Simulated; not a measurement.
## Relaxing random alloy of the bcc W-Ti line, x = 0.5 (64 atoms)

How does random alloy of the bcc W-Ti line, x = 0.5 (64 atoms) relax, and what do bonds and levels look like afterwards?

Method: Kohn-Sham DFT, PBE, PAW (set soft_2), plane waves.

### Step 1. The starting structure

The cell holds 64 atoms: 32 Ti and 32 W. Its edges and angles: a = 12.870 Å, b = 12.870 Å, c = 6.435 Å, α = 90.0°, β = 90.0°, γ = 90.0°. It derives from W (bcc W-Ti) and Ti, repeated 4×4×2. Bcc W-Ti: 64 atoms, 32 of 64 W sites given to Ti at random, cell and internal coordinates interpolated linearly between the end members (Vegard's rule); not relaxed, displaced by a Gaussian of 0.02 Å. Lattice constants are starting values near those of PBE.

Before any run, some limits are plain. The host structure and its lattice constant were typed by rule, without a check against the phase diagram. No spin–orbit coupling is included, so levels derived from the heavy atoms are approximate.

### Step 2. Single point at the start

A single point comes first, to see the forces before anything moves.

input.yaml reads:

```yaml
crystal:
  lattice:
    - [12.87, 0.0, 0.0]
    - [0.0, 12.87, 0.0]
    - [0.0, 0.0, 6.435]
  atoms:
    - { symbol: Ti, position: [0.00252, 0.99905, 0.99836] }
    - { symbol: Ti, position: [0.12333, 0.12634, 0.24285] }
    - { symbol: W, position: [0.00271, 0.99882, 0.50099] }
    - { symbol: Ti, position: [0.12461, 0.12727, 0.7436] }
    - { symbol: Ti, position: [0.9995, 0.2494, 0.00352] }
    - { symbol: W, position: [0.12329, 0.37473, 0.24727] }
    - { symbol: Ti, position: [7.0e-05, 0.25091, 0.49658] }
    - { symbol: Ti, position: [0.12678, 0.3764, 0.75156] }
    - { symbol: W, position: [0.0014, 0.49894, 0.99962] }
    - { symbol: W, position: [0.12355, 0.62458, 0.25165] }
    - { symbol: W, position: [0.99893, 0.49938, 0.49786] }
    - { symbol: Ti, position: [0.12369, 0.62396, 0.74996] }
    - { symbol: W, position: [0.99826, 0.75036, 0.00516] }
    - { symbol: Ti, position: [0.12615, 0.8747, 0.24724] }
    - { symbol: W, position: [0.99884, 0.75263, 0.50016] }
    - { symbol: W, position: [0.12401, 0.8753, 0.75653] }
    - { symbol: W, position: [0.25019, 0.00096, 0.00093] }
    - { symbol: W, position: [0.37445, 0.12322, 0.24891] }
    - { symbol: Ti, position: [0.24968, 0.00091, 0.50261] }
    - { symbol: Ti, position: [0.37645, 0.12544, 0.75275] }
    - { symbol: W, position: [0.24883, 0.25195, 0.00159] }
    - { symbol: Ti, position: [0.37454, 0.37576, 0.24977] }
    - { symbol: W, position: [0.25176, 0.25236, 0.50679] }
    - { symbol: Ti, position: [0.37283, 0.37276, 0.74843] }
    - { symbol: Ti, position: [0.25025, 0.50136, 0.00098] }
    - { symbol: W, position: [0.37186, 0.62452, 0.25257] }
    - { symbol: W, position: [0.25036, 0.50118, 0.49931] }
    - { symbol: Ti, position: [0.37469, 0.62529, 0.75127] }
    - { symbol: Ti, position: [0.25031, 0.75018, 0.99792] }
    - { symbol: W, position: [0.37559, 0.87519, 0.25351] }
    - { symbol: Ti, position: [0.25186, 0.75029, 0.49883] }
    - { symbol: W, position: [0.37401, 0.87566, 0.75024] }
    - { symbol: W, position: [0.49947, 7.0e-05, 0.99807] }
    - { symbol: W, position: [0.62608, 0.12431, 0.25381] }
    - { symbol: W, position: [0.50063, 0.00092, 0.4966] }
    - { symbol: W, position: [0.62526, 0.12615, 0.74704] }
    - { symbol: Ti, position: [0.49959, 0.25005, 0.99573] }
    - { symbol: W, position: [0.62549, 0.37631, 0.24733] }
    - { symbol: W, position: [0.50054, 0.24796, 0.49988] }
    - { symbol: W, position: [0.62249, 0.37674, 0.75127] }
    - { symbol: Ti, position: [0.49996, 0.4988, 0.00396] }
    - { symbol: W, position: [0.62806, 0.62211, 0.25384] }
    - { symbol: Ti, position: [0.50253, 0.50053, 0.49627] }
    - { symbol: Ti, position: [0.62634, 0.62472, 0.74812] }
    - { symbol: Ti, position: [0.49809, 0.75086, 0.00246] }
    - { symbol: W, position: [0.62403, 0.87581, 0.24644] }
    - { symbol: W, position: [0.50125, 0.75007, 0.49942] }
    - { symbol: Ti, position: [0.62484, 0.87635, 0.75233] }
    - { symbol: Ti, position: [0.75082, 0.00021, 0.00024] }
    - { symbol: Ti, position: [0.87596, 0.12536, 0.25212] }
    - { symbol: Ti, position: [0.74952, 0.99622, 0.50323] }
    - { symbol: Ti, position: [0.8784, 0.12569, 0.74969] }
    - { symbol: Ti, position: [0.74979, 0.24981, 5.0e-05] }
    - { symbol: Ti, position: [0.87326, 0.3742, 0.2469] }
    - { symbol: Ti, position: [0.75039, 0.24954, 0.50154] }
    - { symbol: W, position: [0.87473, 0.37653, 0.75066] }
    - { symbol: W, position: [0.7534, 0.49705, 0.99799] }
    - { symbol: W, position: [0.8764, 0.62893, 0.24923] }
    - { symbol: Ti, position: [0.75007, 0.49965, 0.50414] }
    - { symbol: Ti, position: [0.87455, 0.62606, 0.74901] }
    - { symbol: W, position: [0.74802, 0.75049, 0.00156] }
    - { symbol: W, position: [0.87701, 0.87483, 0.24808] }
    - { symbol: W, position: [0.75087, 0.75037, 0.50087] }
    - { symbol: Ti, position: [0.87489, 0.8768, 0.75115] }
kpoints:
  mp_grid: { grid: [2, 2, 3] }
hamiltonian:
  xc: pbe
scf:
  occupations: { method: fermi_dirac, width: 0.1 }
output:
  forces: true
```

The run is started by

```console
$ dft run input.yaml --threads 8 --pin off --max-ram 15872MiB --backend cpu --events-out ev --progress --plain --runs-dir out
```

Numbers of over 12 decimals in the logs are rounded to 6 here.

Log:

```text
Engine: dft, aarch64-unknown-linux-gnu
Pseudopotentials: kind: paw
Pseudopotential: Ti, paw, valence charge 12, recommended cutoff 420 eV (normal), Ti.paw
Pseudopotential: W, paw, valence charge 14, recommended cutoff 420 eV (normal), W.paw
[... 5 lines on functional and potentials left out ...]
Crystal: 64 atoms, lattice volume = 1065.873 Å³
Basis set: ecut = 420 eV, 20893 PW (Γ), exchange–correlation on 180×180×90 points (8 copies of the dense FFT grid, shifted against one another)
Bands: 500, of which v1, the nominal top of the filled ones, is band 416 counted from 1 (415 counted from 0)
Symmetry: 1 space group operations
Space group: P1 (ITA 1), of the structure as read, at distance tolerance 1.0e-4 Å
k-points: 8 of 12 (time reversal used)
[... 5 lines on functional and potentials left out ...]
Initial density: superposition of atomic densities (neutral atoms: chi_scale 0, normalization atom), corrected by the library's trained network
Initial wavefunctions: pseudopotential atomic-orbital guess
Functional: x = pbe(κ = 0.804, μ = 0.219515), c = pbe(β = 0.066725)
SCF iter   1: F=—  HF=-412303.850583 eV  |F-HF|=—  |Δ(HF+E_count)|=         —  Δρ=7.72e-3  dr2=2.56e0  ethr=1.77e-3  ⟨swp⟩=8.4  Hψ=18635  notcnv=0
preconditioner: auto → Kerker (q_TF=auto, 2.618 Å⁻¹)  [metal: Δε(μ)=0.002 eV  Ē_g=3.616 eV  σ=0.100 eV  W_gap=0.01  n_scr=300 (ndim 8)  ℏωp=20.3 eV  f_vac=0.000  D(μ)=90.20/eV (n_scr^D=1036)]
SCF iter   2: F=—  HF=-412303.732820 eV  |F-HF|=—  |Δ(HF+E_count)|=   1.18e-1  Δρ=3.61e-3  dr2=5.85e-1  ethr=3.08e-4  ⟨swp⟩=1.1  Hψ=4613  notcnv=0
SCF iter   3: F=—  HF=-412303.696885 eV  |F-HF|=—  |Δ(HF+E_count)|=   3.59e-2  Δρ=6.57e-4  dr2=6.04e-3  ethr=7.04e-5  ⟨swp⟩=1.0  Hψ=4000  notcnv=0
SCF iter   4: F=—  HF=-412303.696395 eV  |F-HF|=—  |Δ(HF+E_count)|=   4.91e-4  Δρ=2.14e-4  dr2=8.06e-4  ethr=7.25e-7  ⟨swp⟩=2.4  Hψ=5935  notcnv=0  defer=2
SCF iter   5: F=—  HF=-412303.696293 eV  |F-HF|=—  |Δ(HF+E_count)|=   1.01e-4  Δρ=3.99e-5  dr2=2.08e-5  ethr=9.69e-8  ⟨swp⟩=2.2  Hψ=5437  notcnv=0  defer=1
SCF iter   6: F=—  HF=-412303.696259 eV  |F-HF|=—  |Δ(HF+E_count)|=   3.42e-5  Δρ=1.34e-5  dr2=2.13e-6  ethr=2.50e-9  ⟨swp⟩=2.2  Hψ=7245  notcnv=0  defer=2
SCF iter   7: F=—  HF=-412303.696259 eV  |F-HF|=—  |Δ(HF+E_count)|=   2.30e-7  Δρ=2.94e-6  dr2=1.40e-7  ethr=2.56e-10  ⟨swp⟩=2.2  Hψ=5084  notcnv=0  defer=1
SCF iter   8: F=-412303.696259 eV  HF=-412303.696259 eV  |F-HF|=6.69e-9  |Δ(HF+E_count)|=   1.14e-8  Δρ=7.11e-7  dr2=8.54e-9  ethr=1.20e-11  ⟨swp⟩=3.0  Hψ=10509  notcnv=0
SCF 1 converged in 8 iterations: F = -412303.696259 eV  dr2 = 8.54e-9
  greatest PAW one-centre occupation: 1.000 electrons in one spin orbital (limit 2), on the W atom at site 15 (counted from 0), in its partial waves of l = 0
SCF converged after 8 iterations
Free energy (F): -412303.696259 eV
Harris-Foulkes:  -412303.696259 eV  (|F-HF|=6.69e-9)
Internal energy: -412300.732271 eV  (E = F + TS)
E sigma→0 (E₀):  -412302.214265 eV
Entropy (-TS):   -2.963988 eV (-46.312 meV/atom)
Fermi energy:    17.180735 eV
--- Per-component energies (eV) ---
  E_band       = -8121.319630
  E_kinetic    = 23068.544815
  E_local      = -46191.732806  (includes V_loc(G=0)·N_el)
  E_nonlocal   = 283.966089
  E_hartree    = 17849.376660
  E_xc         = -11640.644487
  E_vxc        = -11518.306098  (∫ρ·V_xc dr)
  E_paw        = -307519.643695  (= ΣΔE_a)
  E_vpaw       = -9462.544030  (= ΣTr[D̂ρ^β])
  E_aug_tail   = 0.002026  (compensation charges beyond the density's cutoff)
  E_ewald      = -88150.600872
  E_smearing   = -2.963988  (= −TS)
  E_closure    = -0.000000  (closes the sum)
  Σ components = -412303.696259   (vs F -412303.696259, Δ=0.00e0)
--- Forces (eV/Å), atoms counted from 1 ---
  atom   1  Ti    -0.25651706    -0.08396321     0.03036802
  atom   2  Ti     0.58813205    -0.13015766     0.47444772
  atom   3  W     -0.18987860    -0.19923902    -0.07616473
  atom   4  Ti     0.63232584     0.02443700     0.29650110
  atom   5  Ti    -0.17537856     0.54262877    -0.19883078
  atom   6  W      0.62619722     0.23983409     0.37545729
  atom   7  Ti    -0.12480939     0.43427305    -0.07855065
  atom   8  Ti     0.12907372    -0.00694631    -0.24974412
  atom   9  W     -0.15259531    -0.00246823     0.31243857
  atom  10  W     -0.63128628     0.10112270     0.19076976
  atom  11  W     -0.18410185    -0.14113228    -0.05269799
  atom  12  Ti    -0.59580095    -0.29323507    -0.26629226
  atom  13  W      0.54594977     0.37518746    -0.15184827
  atom  14  Ti    -0.33164175     0.18935481     0.14957391
[...]
atom  63  W     -0.26158412     0.10152058    -0.70147783
  atom  64  Ti     0.09843461    -0.71745423    -0.13709574
  max |Σ_I F_I| component: 1.33e-5 eV/Å
```

It took 94 s on 8 threads of Arm Neoverse V2, shared host; peak memory 9.4 GiB; 12 min of CPU time.

The program notes that it cut back its work space to fit the memory limit.

Numbers from this run:

```
free energy            : -412303.6963 eV
free energy per atom   : -6442.2453 eV/atom
SCF cycles             : 8
r.m.s. force component : 0.3931 eV/Å
longest force          : 1.089 eV/Å
Fermi energy           : 17.18 eV
```

The r.m.s. force component of 0.39 eV/Å sets the starting point.

Length of the force by element:

| element | coordination | atoms | mean length of the force (eV/Å) | spread | least | most |
| --- | --- | --- | --- | --- | --- | --- |
| Ti | all | 32 | 0.615 | 0.175 | 0.272 | 1.02 |
| W | all | 32 | 0.671 | 0.260 | 0.181 | 1.09 |

### Step 3. Cell and atoms relaxed

Cell and atoms are freed together, to release stress as well as forces.

Changes to input.yaml since step 2:

```diff
@@ -15 +15,5 @@
   forces: true
+relax:
+  f_tol: 0.04
+  max_steps: 150
+  cell: {}
```

Log:

```text
[...]
Crystal: 64 atoms, lattice volume = 1065.873 Å³
Basis set: ecut = 420 eV, 20893 PW (Γ), exchange–correlation on 180×180×90 points (8 copies of the dense FFT grid, shifted against one another)
Bands: 500, of which v1, the nominal top of the filled ones, is band 416 counted from 1 (415 counted from 0)
Symmetry: 1 space group operations
[...]
k-points: 8 of 12 (time reversal used)
[...]
SCF iter   1: F=—  HF=-412303.850585 eV  |F-HF|=—  |Δ(HF+E_count)|=         —  Δρ=7.72e-3  dr2=2.56e0  ethr=1.77e-3  ⟨swp⟩=8.4  Hψ=18635  notcnv=0
[...]
SCF iter   8: F=-412303.696259 eV  HF=-412303.696259 eV  |F-HF|=6.93e-9  |Δ(HF+E_count)|=   1.15e-8  Δρ=7.11e-7  dr2=8.61e-9  ethr=1.20e-11  ⟨swp⟩=3.0  Hψ=10508  notcnv=0
SCF 1 converged in 8 iterations: F = -412303.696259 eV  dr2 = 8.61e-9
[...]
relax step   1: F+E_penalty+E_count = -412303.69625886 eV  Δ(F+E_penalty+E_count) = +0.000e0 eV  max|allowed force component| = 1.027e0 eV/Å  Δτ_max = 0.0000 Å  P = -4.619 GPa  Ω = 1065.873 Å³  (8 SCF iters, dr2 threshold 1.00e-7 eV, accepted)
[... from here on, the SCF cycles and remarks between the steps are left out ...]
relax step   2: F+E_penalty+E_count = -412300.72174470 eV  Δ(F+E_penalty+E_count) = +2.975e0 eV  max|allowed force component| = 2.672e0 eV/Å  Δτ_max = 0.1949 Å  P = +15.560 GPa  Ω = 985.296 Å³  energy of the carried Pulay correction = +2.098e-2 eV  (7 SCF iters, dr2 threshold 6.40e-6 eV, rejected (line search))
relax step   3: F+E_penalty+E_count = -412305.35610891 eV  Δ(F+E_penalty+E_count) = -1.660e0 eV  max|allowed force component| = 3.709e-1 eV/Å  Δτ_max = 0.0952 Å  P = -0.737 GPa  Ω = 1048.395 Å³  energy of the carried Pulay correction = +4.414e-3 eV  (10 SCF iters, accepted)
relax step   4: F+E_penalty+E_count = -412305.50885500 eV  Δ(F+E_penalty+E_count) = -1.527e-1 eV  max|allowed force component| = 1.577e-1 eV/Å  Δτ_max = 0.1000 Å  P = -0.410 GPa  Ω = 1047.779 Å³  energy of the carried Pulay correction = +4.571e-3 eV  (6 SCF iters, dr2 threshold 6.40e-6 eV, accepted)
relax step   5: F+E_penalty+E_count = -412305.48079093 eV  Δ(F+E_penalty+E_count) = +2.806e-2 eV  max|allowed force component| = 2.030e-1 eV/Å  Δτ_max = 0.0798 Å  P = +0.106 GPa  Ω = 1047.421 Å³  energy of the carried Pulay correction = +4.662e-3 eV  (6 SCF iters, dr2 threshold 1.55e-6 eV, rejected (line search))
relax step   6: F+E_penalty+E_count = -412305.55726632 eV  Δ(F+E_penalty+E_count) = -4.841e-2 eV  max|allowed force component| = 2.990e-2 eV/Å  Δτ_max = 0.0389 Å  P = +0.075 GPa  Ω = 1046.161 Å³  energy of the carried Pulay correction = +4.983e-3 eV  (9 SCF iters, accepted)
relax step   7: F+E_penalty+E_count = -412305.56007808 eV  Δ(F+E_penalty+E_count) = -2.812e-3 eV  max|allowed force component| = 9.531e-3 eV/Å  Δτ_max = 0.0156 Å  P = -0.001 GPa  Ω = 1046.738 Å³  energy of the carried Pulay correction = +4.836e-3 eV  (6 SCF iters, dr2 threshold 1.14e-7 eV, accepted)
relax step   8: F+E_penalty+E_count = -412305.55503040 eV  Δ(F+E_penalty+E_count) = +5.048e-3 eV  max|allowed force component| = 9.518e-3 eV/Å  Δτ_max = 0.0000 Å  P = +0.003 GPa  Ω = 1046.738 Å³  stress off target by 8.63e-3 GPa  SCF on the basis re-selected at this cell (its energy is not comparable with the rows above)  (9 SCF iters)
basis re-selected at this cell: Δ(F+E_penalty+E_count) = +5.048e-3 eV, ΔP = +0.003 GPa vs the last step (what re-selecting the basis moved, of the pressure what is left beyond the Pulay correction that the steps carried, after the strain that the cell walked since its last selection, [...]
SCF converged after 9 iterations
Free energy (F): -412305.555030 eV
[...]
Internal energy: -412302.960164 eV  (E = F + TS)
E sigma→0 (E₀):  -412304.257597 eV
Entropy (-TS):   -2.594866 eV (-40.545 meV/atom)
Fermi energy:    17.568307 eV
[...]
--- Forces (eV/Å), atoms counted from 1 ---
  atom   1  Ti    -0.00353231    -0.00070680    -0.00216144
  atom   2  Ti     0.00086182    -0.00470109     0.00412524
  atom   3  W     -0.00165425    -0.00115270    -0.00312986
  atom   4  Ti     0.00265819     0.00407114     0.00323246
  atom   5  Ti    -0.00329833    -0.00463539     0.00021668
  atom   6  W      0.00951823     0.00024026    -0.00059539
  atom   7  Ti     0.00163350    -0.00284870     0.00323964
  atom   8  Ti     0.00052304    -0.00009929     0.00000382
  atom   9  W     -0.00029662    -0.00073516    -0.00219531
  atom  10  W      0.00574193     0.00323786     0.00044473
  atom  11  W     -0.00267314    -0.00193903     0.00278522
  atom  12  Ti    -0.00025895     0.00120376    -0.00359798
  atom  13  W     -0.00564187     0.00242854     0.00206044
  atom  14  Ti    -0.00511608     0.00396580    -0.00166547
[...]
atom  63  W      0.00274921     0.00290112    -0.00061714
  atom  64  Ti     0.00286445     0.00139128    -0.00273405
  max |Σ_I F_I| component: 7.93e-7 eV/Å
--- Stress (GPa, compression-positive) ---
        0.005345      -0.003084      -0.000343
       -0.003084      -0.004489       0.003767
       -0.000343       0.003767       0.006960
  P = ⅓ Tr σ = 0.0026 GPa (0.026 kbar)
--- Relaxed structure (7 steps of the walk, 5 accepted, 1 SCFs on fresh bases) ---
  F+E_penalty+E_count = -412305.55503040 eV   max|allowed force component| = 9.518e-3 eV/Å   (the final SCF, on the basis selected at the relaxed cell)
  cell:  # Å, volume = 1046.7381 Å³
    - [12.767494, 0.000355061, 0.015827]
    - [0.000355061, 12.782775, 0.00992255]
    - [0.00791352, 0.00496127, 6.413693]
  atoms:
    - { symbol: Ti, position: [-0.00462785, 1.000682, 0.994367] }
    - { symbol: Ti, position: [0.128257, 0.123975, 0.246936] }
    - { symbol: W, position: [0.00358594, 0.993805, 0.498923] }
    - { symbol: Ti, position: [0.132617, 0.126325, 0.751222] }
[...]
- { symbol: Ti, position: [0.872679, 0.870596, 0.744965] }
```

The job ended after 14 min (8 threads; peak memory 9.5 GiB; 1.8 h of CPU time).

The steps of the relaxation:

| step | energy less that of the first step (eV) | largest force component (eV/Å) | pressure (GPa) | volume (Å³) |
| --- | --- | --- | --- | --- |
| 1 | 0.0000 | 1.0268 | -4.62 | 1065.87 |
| 2 | 2.9745 | 2.6725 | 15.56 | 985.30 |
| 3 | -1.6598 | 0.3709 | -0.74 | 1048.39 |
| 4 | -1.8126 | 0.1577 | -0.41 | 1047.78 |
| 5 | -1.7845 | 0.2030 | 0.11 | 1047.42 |
| 6 | -1.8610 | 0.0299 | 0.07 | 1046.16 |
| 7 | -1.8638 | 0.0095 | 0.00 | 1046.74 |
| 8* | -1.8588 | 0.0095 | 0.00 | 1046.74 |

Relaxation steps marked * repeat the geometry before them on a plane-wave basis chosen anew for their cell, so energy and pressure can jump there. Relaxation steps 2, 5 were tried and not accepted.

| cell as run | before | after | change |
| --- | --- | --- | --- |
| a (Å) | 12.870 | 12.768 | -0.8 % |
| b (Å) | 12.870 | 12.783 | -0.7 % |
| c (Å) | 6.435 | 6.414 | -0.3 % |
| α (°) | 90.00 | 89.91 | -0.1 % |
| β (°) | 90.00 | 89.86 | -0.2 % |
| volume (Å³/atom) | 16.65 | 16.36 | -1.8 % |

The atoms that moved most (Å, as changes of fractional coordinates times the final cell):

| atom | dx | dy | dz | length |
| --- | --- | --- | --- | --- |
| Ti52 | 0.021 | -0.085 | -0.206 | 0.224 |
| Ti51 | -0.086 | 0.070 | -0.129 | 0.170 |
| Ti50 | 0.097 | -0.047 | 0.130 | 0.169 |
| Ti22 | -0.029 | -0.078 | 0.093 | 0.125 |
| Ti54 | 0.049 | 0.104 | -0.028 | 0.118 |
| Ti7 | 0.021 | 0.107 | 0.036 | 0.115 |
| Ti4 | 0.102 | -0.012 | 0.049 | 0.114 |
| Ti19 | 0.057 | -0.097 | -0.008 | 0.113 |

The relaxation changed the energy by -29.0 meV/atom, and atoms moved by 0.08 Å r.m.s., 0.22 Å at most.

### Step 4. Local order after relaxation

Density 11.8 g/cm³, 16.36 Å³ an atom.

Pair distribution functions g(r), in bins of 0.1 Å:

| r (Å) | total | Ti-Ti | Ti-W | W-W |
| --- | --- | --- | --- | --- |
| 2.55 | 0.00 | 0.00 | 0.00 | 0.00 |
| 2.65 | 1.08 | 0.00 | 1.25 | 1.83 |
| 2.75 | 8.91 | 4.26 | 9.99 | 11.40 |
| 2.85 | 3.49 | 8.46 | 2.44 | 0.61 |
| 2.95 | 0.14 | 0.55 | 0.00 | 0.00 |
| 3.05 | 0.65 | 1.72 | 0.43 | 0.00 |
| 3.15 | 3.26 | 3.29 | 3.18 | 3.41 |
| 3.25 | 3.22 | 1.87 | 3.34 | 4.35 |
| 3.35 | 0.43 | 0.72 | 0.51 | 0.00 |
| 3.45 | 0.00 | 0.00 | 0.00 | 0.00 |
| 3.55 | 0.03 | 0.13 | 0.00 | 0.00 |
| 3.65 | 0.00 | 0.00 | 0.00 | 0.00 |
| 3.75 | 0.00 | 0.00 | 0.00 | 0.00 |
| 3.85 | 0.00 | 0.00 | 0.00 | 0.00 |
| 3.95 | 0.00 | 0.00 | 0.00 | 0.00 |
| 4.05 | 0.00 | 0.00 | 0.00 | 0.00 |
| 4.15 | 0.00 | 0.00 | 0.00 | 0.00 |
| 4.25 | 0.00 | 0.00 | 0.00 | 0.00 |
| 4.35 | 0.28 | 0.51 | 0.26 | 0.09 |
| 4.45 | 2.80 | 2.62 | 3.06 | 2.44 |
| 4.55 | 3.54 | 2.83 | 3.43 | 4.50 |
| 4.65 | 0.93 | 1.28 | 1.10 | 0.23 |
| 4.75 | 0.09 | 0.07 | 0.11 | 0.07 |
| 4.85 | 0.00 | 0.00 | 0.00 | 0.00 |
| 4.95 | 0.00 | 0.00 | 0.00 | 0.00 |
| 5.05 | 0.05 | 0.19 | 0.00 | 0.00 |
| 5.15 | 0.30 | 0.55 | 0.27 | 0.12 |
| 5.25 | 5.08 | 4.41 | 5.29 | 5.34 |
| 5.35 | 5.17 | 5.25 | 5.03 | 5.38 |
| 5.45 | 1.46 | 1.75 | 1.51 | 1.09 |
| 5.55 | 1.82 | 1.37 | 1.88 | 2.17 |
| 5.65 | 0.57 | 0.82 | 0.61 | 0.26 |
| 5.75 | 0.04 | 0.00 | 0.07 | 0.00 |
| 5.85 | 0.00 | 0.00 | 0.00 | 0.00 |
| 5.95 | 0.00 | 0.00 | 0.00 | 0.00 |
| 6.05 | 0.00 | 0.00 | 0.00 | 0.00 |
| 6.15 | 0.00 | 0.00 | 0.00 | 0.00 |
| 6.25 | 0.17 | 0.17 | 0.23 | 0.04 |
| 6.35 | 0.56 | 0.28 | 0.71 | 0.56 |
| 6.45 | 1.07 | 1.57 | 0.59 | 1.54 |
| 6.55 | 0.10 | 0.12 | 0.15 | 0.00 |
| 6.65 | 0.00 | 0.00 | 0.00 | 0.00 |
| 6.75 | 0.04 | 0.04 | 0.07 | 0.00 |
| 6.85 | 0.73 | 0.90 | 0.84 | 0.34 |

(Part 1 of 2 ends here.)

[Logs are printed without paths, hosts, clocks, repeated set-up lines and the standing remarks that a program may print on its own settings, such as how far it seeks lower states.]

[Hosts, paths, dates, database ids (printed as entryN), source tags and the programs' standing remarks are cut or masked in the printed files.]
